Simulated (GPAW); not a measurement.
An input for GPAW 26.7.0 (TiO2 (1T monolayer)):

```python
import json
import numpy as np
from gpaw.mpi import world
from ase import Atoms
from gpaw import GPAW, PW, FermiDirac

atoms = Atoms(['Ti', 'O', 'O'],
    cell=[[2.9842119654, 0.0000000000, 0.0000000000],
      [-1.4921059827, 2.5844033723, 0.0000000000],
      [0.0000000000, 0.0000000000, 13.6000000000]],
    scaled_positions=[[0.0000000000, 0.0000000000, 0.5000000000],
      [0.3333333333, 0.6666666667, 0.5714122246],
      [0.6666666667, 0.3333333333, 0.4285877754]],
    pbc=(True, True, False))
calc = GPAW(mode=PW(600),
    xc='GLLBSC',
    kpts={'size': (12, 12, 1), 'gamma': True},
    occupations=FermiDirac(0.001),
    nbands=-7,
    convergence={'bands': -3},
    maxiter=120,
    txt='gllbsc.txt')
atoms.calc = calc
atoms.get_potential_energy()
homo, lumo = calc.get_homo_lumo()
response = calc.hamiltonian.xc.response
dxc_pot = response.calculate_discontinuity_potential(homo, lumo)
ks_gap, dxc = response.calculate_discontinuity(dxc_pot)
res = {'ks_gap': ks_gap, 'dxc': dxc}

if world.rank == 0:
    with open('result.json', 'w') as f:
        json.dump(res, f, default=lambda x: x.tolist())
```

```sh
mpirun -n 8 gpaw python run.py
```

The stored states that it reads are on a 12×12×1 mesh. The cell holds 3 atoms: 1 Ti and 2 O. Cell: a = 2.984 Å, b = 2.984 Å, c = 13.600 Å, α = 90.0°, β = 90.0°, γ = 120.0°. Vacuum lies along c.

Question: How long will it take on 8 MPI ranks of Arm Neoverse V1, shared host, and how much memory?

It took 21 s; on shared hardware allow 10 s to 41 s. Peak host memory was 1.4 GiB.

[Paths, hosts, dates, memory and timing lines, banners, echoed tables and standing remarks are left out of the program output.]

[Logs are printed without paths, hosts, clocks, repeated set-up lines and the standing remarks that a program may print on its own settings, such as how far it seeks lower states.]

[Runs of the session that timed out or met a known fault of the program may be left out.]

[Hosts, paths, dates, database ids (printed as entryN), source tags and the programs' standing remarks are cut or masked in the printed files.]
